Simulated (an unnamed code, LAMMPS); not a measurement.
# Ionic liquid EMIM+ Cl- at 300 K (100 atoms) in motion, part 2 of 3

How do the atoms of ionic liquid EMIM+ Cl- at 300 K (100 atoms) move, and what local order do they keep?

unnamed code; Kohn-Sham DFT, RPBE+D4, PAW (set soft_2), plane waves.

The cell: 30 C, 10 N, 55 H and 5 Cl. The network of contacts between molecules at the start is that of the classical potential that made the cell. The density was typed from a rule of thumb and may lie off the real one at this temperature. The Brillouin zone is sampled at Γ only, in a cell whose shortest periodic width is 10 Å.

So far. Step 3 (Dynamics at 300 K): Over the second half of 200 fs the temperature averages 314 K with swings of 14 K r.m.s. The conserved energy stays within 0.14 meV/atom, peak to peak. From first frame to last H has the largest mean square displacement, 0.97 Å² at the end; the farthest move is 2.32 Å. The run spans 0.20 ps, too short for its means to be equilibrium values.

## 4. Structure statistics late in the run

The g(r) is a mean over the second half; what follows it is taken at the last frame.

Density 1.18 g/cm³, 10.30 Å³ an atom.

Mean of 14 frames. g(r), total and by pair (bins of 0.2 Å):

```tsv
r (Å)	total	H-H	H-C	H-N	H-Cl	C-C	C-N
1.00	2.17	0.00	6.60	0.00	0.00	0.00	0.00
1.20	1.59	0.00	4.80	0.00	0.00	0.00	0.12
1.40	1.42	0.00	0.00	0.00	0.00	2.88	19.25
1.60	0.31	0.29	0.00	0.00	0.00	1.50	1.50
1.80	0.81	2.67	0.00	0.00	0.00	0.00	0.00
2.00	0.43	0.18	0.20	2.74	0.02	0.00	0.00
2.20	1.58	0.42	1.54	4.67	0.35	1.83	2.76
2.40	0.62	1.15	0.16	0.14	1.20	1.03	0.68
2.60	0.97	1.42	0.58	0.51	1.90	1.83	0.43
2.80	0.96	1.17	1.16	0.77	2.30	0.01	0.01
3.00	0.88	1.16	1.08	0.41	1.85	0.18	0.03
3.20	1.08	0.93	1.58	1.13	1.19	0.48	0.19
3.40	1.03	0.87	1.26	0.95	0.95	0.90	0.49
3.60	0.95	0.85	0.81	0.54	1.01	1.52	1.52
3.80	0.89	0.99	0.77	0.79	1.19	0.90	0.64
4.00	1.03	0.94	1.06	1.15	0.95	1.06	0.77
4.20	1.14	1.10	1.10	1.33	1.07	1.06	1.19
4.40	1.01	1.04	0.93	1.08	1.17	0.87	0.88
4.60	0.95	0.88	1.01	0.92	1.00	0.88	0.89
4.80	0.99	0.98	0.96	1.00	1.02	1.14	0.89
```

Bonds by pair of elements; cutoffs follow the first minimum of g(r), held within bounds set by covalent radii, and pairs that aren't listed don't count as bonded:

```tsv
pair A-B	cutoff (Å)	bonds	mean length (Å)	spread (Å)	shortest (Å)	B about A	A about B
H-C	1.34	55	1.10	0.028	1.03	1	1.83
C-C	1.85	10	1.45	0.099	1.32	0.667	0.667
C-N	1.79	30	1.42	0.065	1.33	1	3
```

How many atoms have how many bonded neighbours:

```tsv
element	mean	0	1	3	4
C	3.5	0	0	15	15
Cl	0	5	0	0	0
H	1	0	55	0	0
N	3	0	0	10	0
```

Bond angles, per cent of each kind in bins of 5°:

```tsv
angle (°)	H-C-N	H-C-H	C-C-H	C-N-C	C-C-N
90–95	0.0	2.9	0.0	0.0	0.0
95–100	0.0	0.0	0.0	0.0	0.0
100–105	11.1	17.1	8.6	3.3	0.0
105–110	22.2	54.3	17.1	26.7	66.7
110–115	17.8	25.7	25.7	3.3	26.7
115–120	15.6	0.0	22.9	0.0	0.0
120–125	13.3	0.0	8.6	26.7	0.0
125–130	11.1	0.0	5.7	30.0	6.7
130–135	6.7	0.0	8.6	10.0	0.0
135–140	2.2	0.0	2.9	0.0	0.0
```

Bond angles (no mean is given where the spread exceeds 20°):

```tsv
angle	count	mean (°)	spread (°)
H-C-N	45	116	9
H-C-H	35	107	3.6
C-C-H	35	116	8.8
C-N-C	30	120	9.2
C-C-N	15	110	5
```

Bond length by coordination (bonds to H left out):

```tsv
element	coordination	atoms	mean bond length (Å)
C	3	15	1.37
C	4	15	1.52
```

Rings of the network by King's shortest-path rule, up to 12 atoms, one path for each pair of neighbours; H, halogens, alkali and alkaline-earth atoms are left out, and the last column divides by all other atoms, bonded or not:

```tsv
ring size (atoms)	rings	per network atom
5	5	0.125
```

By these cutoffs 50 % of C atoms have 3 and as many 4, all H atoms have 1 and all N atoms have 3 bonded neighbours. The H-C-N angle averages 116° with a spread of 9°. All rings counted have 5 atoms.

## 5. Single point at the last frame

The last frame is solved again with fuller output, to read the electronic structure of a thermally displaced geometry.

File input.yaml:

```yaml
crystal:
  lattice:
    - [10.09864, 0.0, 0.0]
    - [0.0, 10.09864, 0.0]
    - [0.0, 0.0, 10.09864]
  atoms:
    - { symbol: C, position: [0.65499, 0.70043, 0.91574] }
    - { symbol: C, position: [0.64716, 0.71435, 0.06908] }
    - { symbol: "N", position: [0.57175, 0.83958, 0.09841] }
    - { symbol: C, position: [0.61238, 0.96925, 0.06052] }
    - { symbol: C, position: [0.50495, 0.04782, 0.08279] }
    - { symbol: "N", position: [0.40886, 0.97721, 0.14919] }
    - { symbol: C, position: [0.28538, 0.02875, 0.19872] }
    - { symbol: C, position: [0.44791, 0.84741, 0.15072] }
    - { symbol: H, position: [0.7087, 0.61771, 0.8827] }
    - { symbol: H, position: [0.70324, 0.78804, 0.86986] }
    - { symbol: H, position: [0.55553, 0.69137, 0.87004] }
    - { symbol: H, position: [0.74583, 0.73162, 0.11091] }
    - { symbol: H, position: [0.61221, 0.62877, 0.12636] }
    - { symbol: H, position: [0.70368, 0.9847, 0.0099] }
    - { symbol: H, position: [0.50905, 0.15702, 0.06574] }
    - { symbol: H, position: [0.21937, 0.94709, 0.21905] }
    - { symbol: H, position: [0.23657, 0.08614, 0.12922] }
    - { symbol: H, position: [0.30295, 0.08225, 0.29389] }
    - { symbol: H, position: [0.39198, 0.77407, 0.21355] }
    - { symbol: C, position: [0.25641, 0.12839, 0.80323] }
    - { symbol: C, position: [0.2453, 0.2666, 0.86841] }
    - { symbol: "N", position: [0.12313, 0.33373, 0.83224] }
    - { symbol: C, position: [0.0078, 0.32286, 0.90339] }
    - { symbol: C, position: [0.91342, 0.4035, 0.8458] }
    - { symbol: "N", position: [0.96554, 0.45303, 0.73268] }
    - { symbol: C, position: [0.92019, 0.56555, 0.64533] }
    - { symbol: C, position: [0.08753, 0.40121, 0.71802] }
    - { symbol: H, position: [0.17589, 0.06545, 0.84094] }
    - { symbol: H, position: [0.35017, 0.08612, 0.85147] }
    - { symbol: H, position: [0.26427, 0.12058, 0.6941] }
    - { symbol: H, position: [0.33456, 0.32696, 0.8542] }
    - { symbol: H, position: [0.23079, 0.25352, 0.97373] }
    - { symbol: H, position: [0.98794, 0.27125, 0.99107] }
    - { symbol: H, position: [0.8122, 0.39555, 0.87843] }
    - { symbol: H, position: [0.88328, 0.64597, 0.70986] }
    - { symbol: H, position: [0.84031, 0.5423, 0.5739] }
    - { symbol: H, position: [0.0035, 0.59458, 0.58945] }
    - { symbol: H, position: [0.14239, 0.41534, 0.6316] }
    - { symbol: C, position: [0.52865, 0.50092, 0.59384] }
    - { symbol: C, position: [0.52935, 0.34882, 0.56919] }
    - { symbol: "N", position: [0.66104, 0.29919, 0.52101] }
    - { symbol: C, position: [0.76777, 0.26025, 0.59772] }
    - { symbol: C, position: [0.86921, 0.22708, 0.51809] }
    - { symbol: "N", position: [0.82104, 0.23172, 0.38631] }
    - { symbol: C, position: [0.9029, 0.21574, 0.25604] }
    - { symbol: C, position: [0.69872, 0.28132, 0.3929] }
    - { symbol: H, position: [0.58047, 0.52064, 0.68725] }
    - { symbol: H, position: [0.41878, 0.5304, 0.60261] }
    - { symbol: H, position: [0.57003, 0.56031, 0.51579] }
    - { symbol: H, position: [0.45035, 0.32133, 0.49638] }
    - { symbol: H, position: [0.50666, 0.30332, 0.66444] }
    - { symbol: H, position: [0.76811, 0.27786, 0.69796] }
    - { symbol: H, position: [0.97071, 0.19728, 0.53149] }
    - { symbol: H, position: [0.97769, 0.13221, 0.25678] }
    - { symbol: H, position: [0.94987, 0.31162, 0.23351] }
    - { symbol: H, position: [0.83936, 0.18992, 0.1687] }
    - { symbol: H, position: [0.63389, 0.30254, 0.30937] }
    - { symbol: C, position: [0.28124, 0.80202, 0.83272] }
    - { symbol: C, position: [0.24228, 0.65561, 0.84589] }
    - { symbol: "N", position: [0.22892, 0.61565, 0.99033] }
    - { symbol: C, position: [0.13052, 0.65074, 0.07992] }
    - { symbol: C, position: [0.16503, 0.60332, 0.19658] }
    - { symbol: "N", position: [0.28075, 0.5322, 0.18734] }
    - { symbol: C, position: [0.35567, 0.45491, 0.28105] }
    - { symbol: C, position: [0.32358, 0.54823, 0.05604] }
    - { symbol: H, position: [0.20927, 0.87138, 0.86843] }
    - { symbol: H, position: [0.30479, 0.81294, 0.73121] }
    - { symbol: H, position: [0.37235, 0.82748, 0.88763] }
    - { symbol: H, position: [0.31893, 0.58511, 0.80432] }
    - { symbol: H, position: [0.14476, 0.62555, 0.80333] }
    - { symbol: H, position: [0.03741, 0.70094, 0.05365] }
    - { symbol: H, position: [0.1225, 0.61508, 0.29296] }
    - { symbol: H, position: [0.41229, 0.51856, 0.3476] }
    - { symbol: H, position: [0.42483, 0.38999, 0.22665] }
    - { symbol: H, position: [0.28918, 0.39087, 0.34455] }
    - { symbol: H, position: [0.41958, 0.50881, 0.02623] }
    - { symbol: C, position: [0.46093, 0.01606, 0.55069] }
    - { symbol: C, position: [0.54251, 0.90213, 0.6157] }
    [... 16 atom lines left out ...]
    - { symbol: H, position: [0.805, 0.97944, 0.74694] }
    - { symbol: Cl, position: [0.93259, 0.92685, 0.9443] }
    - { symbol: Cl, position: [0.79906, 0.53119, 0.31749] }
    - { symbol: Cl, position: [0.58727, 0.34485, 0.93072] }
    - { symbol: Cl, position: [0.25034, 0.69133, 0.51664] }
    - { symbol: Cl, position: [0.21772, 0.20243, 0.47908] }
kpoints:
  mp_grid: { grid: [1, 1, 1] }
hamiltonian:
  xc: rpbe
  dispersion: d4
scf:
  occupations: { method: fixed }
output:
  forces: true
  stress: true
  populations: true
  dos:
    method: { smearing: { sigma: 0.08 } }
    de: 0.1
    projected: { site_lists: { C: [C], Cl: [Cl], H: [H], "N": ["N"] } }
  eigenvalues: true
  write_density: true
  write_potential: true
  volumetric_format: npy
```

Started as:

```bash
$ dft run input.yaml --threads 4 --pin off --max-ram 8192MiB --backend cpu --events-out ev --progress --plain --runs-dir out
```

Numbers of over 12 decimals in the logs are rounded to 6 here.

What it wrote:

```text
[...]
Crystal: 100 atoms, lattice volume = 1029.885 Å³
Basis set: ecut = 420 eV, 20005 PW (Γ), exchange–correlation on 144×144×144 points (8 copies of the dense FFT grid, shifted against one another)
Bands: 230, of which v1, the nominal top of the filled ones, is band 130 counted from 1 (129 counted from 0)
Symmetry: 1 space group operations
[...]
k-points: 1
[...]
SCF iter   1: F=—  HF=-17743.664614 eV  |F-HF|=—  |Δ(HF+E_count)|=         —  Δρ=7.21e-3  dr2=6.11e-1  ethr=1.77e-3  ⟨swp⟩=5.0  Hψ=805  notcnv=0  defer=98
[...]
SCF iter   9: F=-17743.586566 eV  HF=-17743.586566 eV  |F-HF|=3.32e-8  |Δ(HF+E_count)|=   2.66e-7  Δρ=2.46e-6  dr2=6.40e-8  ethr=3.85e-11  ⟨swp⟩=19.0  Hψ=2327  notcnv=0
SCF 1 converged in 9 iterations: F = -17743.586566 eV  dr2 = 6.40e-8
[...]
SCF converged after 9 iterations
Free energy (F): -17743.586566 eV
[...]
Internal energy: -17743.586566 eV  (E = F + TS)
E sigma→0 (E₀):  -17743.586566 eV
Fermi energy:    0.852263 eV
[...]
--- Forces (eV/Å), atoms counted from 1 ---
  atom   1  C     -1.19139256     1.43733566     0.28365432
  atom   2  C      0.68821090     0.86127033    -0.60871902
  atom   3  N     -0.38195461     0.02555818     0.35189035
  atom   4  C     -1.59746679    -2.03282271     0.04807350
  atom   5  C      0.81695848     1.85932775     0.57324725
  atom   6  N      0.81012272    -1.02365785    -1.22852908
  atom   7  C      0.66492541    -0.88869844     2.31566385
  atom   8  C     -0.16606762     0.20814943     1.12783014
  atom   9  H      0.84397549    -1.41437149    -0.02026361
  atom  10  H     -0.16964862    -0.28130730     0.54594811
  atom  11  H      0.24545041     0.00528276     0.33836490
  atom  12  H      0.10871649     0.00205823    -0.18752745
  atom  13  H     -0.46723411     0.22375547    -0.29408124
  atom  14  H      0.78140425     0.10946255    -0.26062229
[...]
atom  99  Cl    -0.02210473    -0.13832935    -0.32491132
  atom 100  Cl    -0.36736285     0.38145857    -0.22343039
  max |Σ_I F_I| component: 1.34e-4 eV/Å
--- Stress (GPa, compression-positive) ---
       -1.228070      -0.118726      -0.318978
       -0.118726      -0.793745      -0.436464
       -0.318979      -0.436465      -0.411166
  P = ⅓ Tr σ = -0.8110 GPa (-8.110 kbar)
--- Band table (eV) ---
[...]
--- Löwdin populations: 100 sites ---
  site symbol       q [e]
     0      C      4.4332
     1      C      4.1581
     2      N      4.9682
[...]
99     Cl      7.6946
  spilling = 0.012953 (of n_electrons = 260.000000)
```

It took 19 s on 4 threads of Arm Neoverse N1, shared host; peak memory 1.1 GiB.

The run gave:

| Property | Result |
| --- | --- |
| free energy | -17743.5866 eV |
| free energy per atom | -177.4359 eV/atom |
| SCF cycles | 9 |
| pressure | -0.811 GPa |
| r.m.s. force component | 0.8365 eV/Å |
| longest force | 4.421 eV/Å |
| Fermi energy | 0.8523 eV |
| gap (highest filled to lowest empty level) | 2.696 eV |
| spilling of the projection | 0.01295 |

Neighbours are counted within 1.34 Å (H-C), 1.85 Å (C-C), 1.79 Å (C-N), the cutoffs taken from the dynamics.

Length of the force by element and coordination:

```tsv
element	coordination	atoms	mean length of the force (eV/Å)	spread	least	most
C	all	30	1.80	0.851	0.312	4.42
C	3	15	1.86	0.819	0.312	3.44
C	4	15	1.75	0.879	0.574	4.42
Cl	all	5	0.355	0.131	0.167	0.575
H	all	55	0.867	0.475	0.144	2.29
N	all	10	1.72	0.814	0.52	3.52
```

Löwdin charges by element and coordination (they lack the spilled electrons, 0.034 e an atom on average):

```tsv
element	coordination	atoms	mean charge (e)	spread	least	most
C	all	30	-0.165	0.172	-0.448	0.114
C	3	15	-0.0223	0.0648	-0.0873	0.114
C	4	15	-0.308	0.118	-0.448	-0.118
Cl	all	5	-0.739	0.0239	-0.765	-0.695
H	all	55	0.212	0.0251	0.159	0.264
N	all	10	0.0371	0.01	0.0203	0.0508
```

States in the cell by windows of 1 eV, zero at the Fermi level; the larger projections on atomic orbitals stand beside the total:

```tsv
from (eV)	to (eV)	total	C p	H s	N p	Cl p	C s
-18	-16	0.0	0.0	0.0	0.0	0.0	0.0
-16	-15	6.2	0.6	0.8	1.5	0.0	3.0
-15	-14	13.6	0.7	2.1	3.3	0.0	7.1
-14	-13	6.9	0.5	1.6	1.3	0.0	3.2
-13	-12	11.4	0.4	1.2	0.7	0.0	1.6
-12	-11	12.5	2.2	2.1	2.4	0.0	3.3
-11	-10	18.9	6.5	3.4	3.8	0.0	4.1
-10	-9	2.0	0.8	0.5	0.2	0.0	0.3
-9	-8	8.6	3.9	2.1	1.1	0.0	1.0
-8	-7	18.5	8.8	2.7	5.9	0.0	0.6
-7	-6	32.2	17.0	7.1	6.3	0.1	0.8
-6	-5	23.6	14.4	5.7	2.9	0.1	0.2
-5	-4	23.1	14.0	7.0	1.4	0.2	0.1
-4	-3	12.5	6.8	5.0	0.5	0.1	0.0
-3	-2	11.1	4.1	1.3	5.4	0.2	0.1
-2	-1	9.1	8.0	0.1	0.5	0.4	0.0
-1	0	28.5	1.1	0.2	0.2	26.4	0.3
0	1	1.5	0.1	0.0	0.1	1.3	0.0
1	2	0.0	0.0	0.0	0.0	0.0	0.0
2	3	4.1	2.2	0.1	1.5	0.0	0.0
3	4	10.0	6.3	0.4	2.5	0.1	0.1
4	5	8.1	4.7	1.1	0.7	0.0	0.4
```

The curve was stored every 0.10 eV, coarse against its broadening of 0.08 eV, so these counts are rough.

With fixed occupations the program's Fermi level is the highest filled level; weight inside the gap is the broadening of levels at its edges.

Between -23 and -18 eV lie 20 more states.

The levels nearest the highest filled one (over half full), pooled over k-points and spins:

```tsv
level less the highest filled one (eV)	occupation
-0.493	2
-0.451	2
-0.297	2
-0.152	2
-0.078	2
0	2
2.70	0
2.89	0
3.06	0
3.33	0
3.62	0
3.82	0
```

[end of part 2 of 3]

[Logs are printed without paths, hosts, clocks, repeated set-up lines and the standing remarks that a program may print on its own settings, such as how far it seeks lower states.]

[Hosts, paths, dates, database ids (printed as entryN), source tags and the programs' standing remarks are cut or masked in the printed files.]
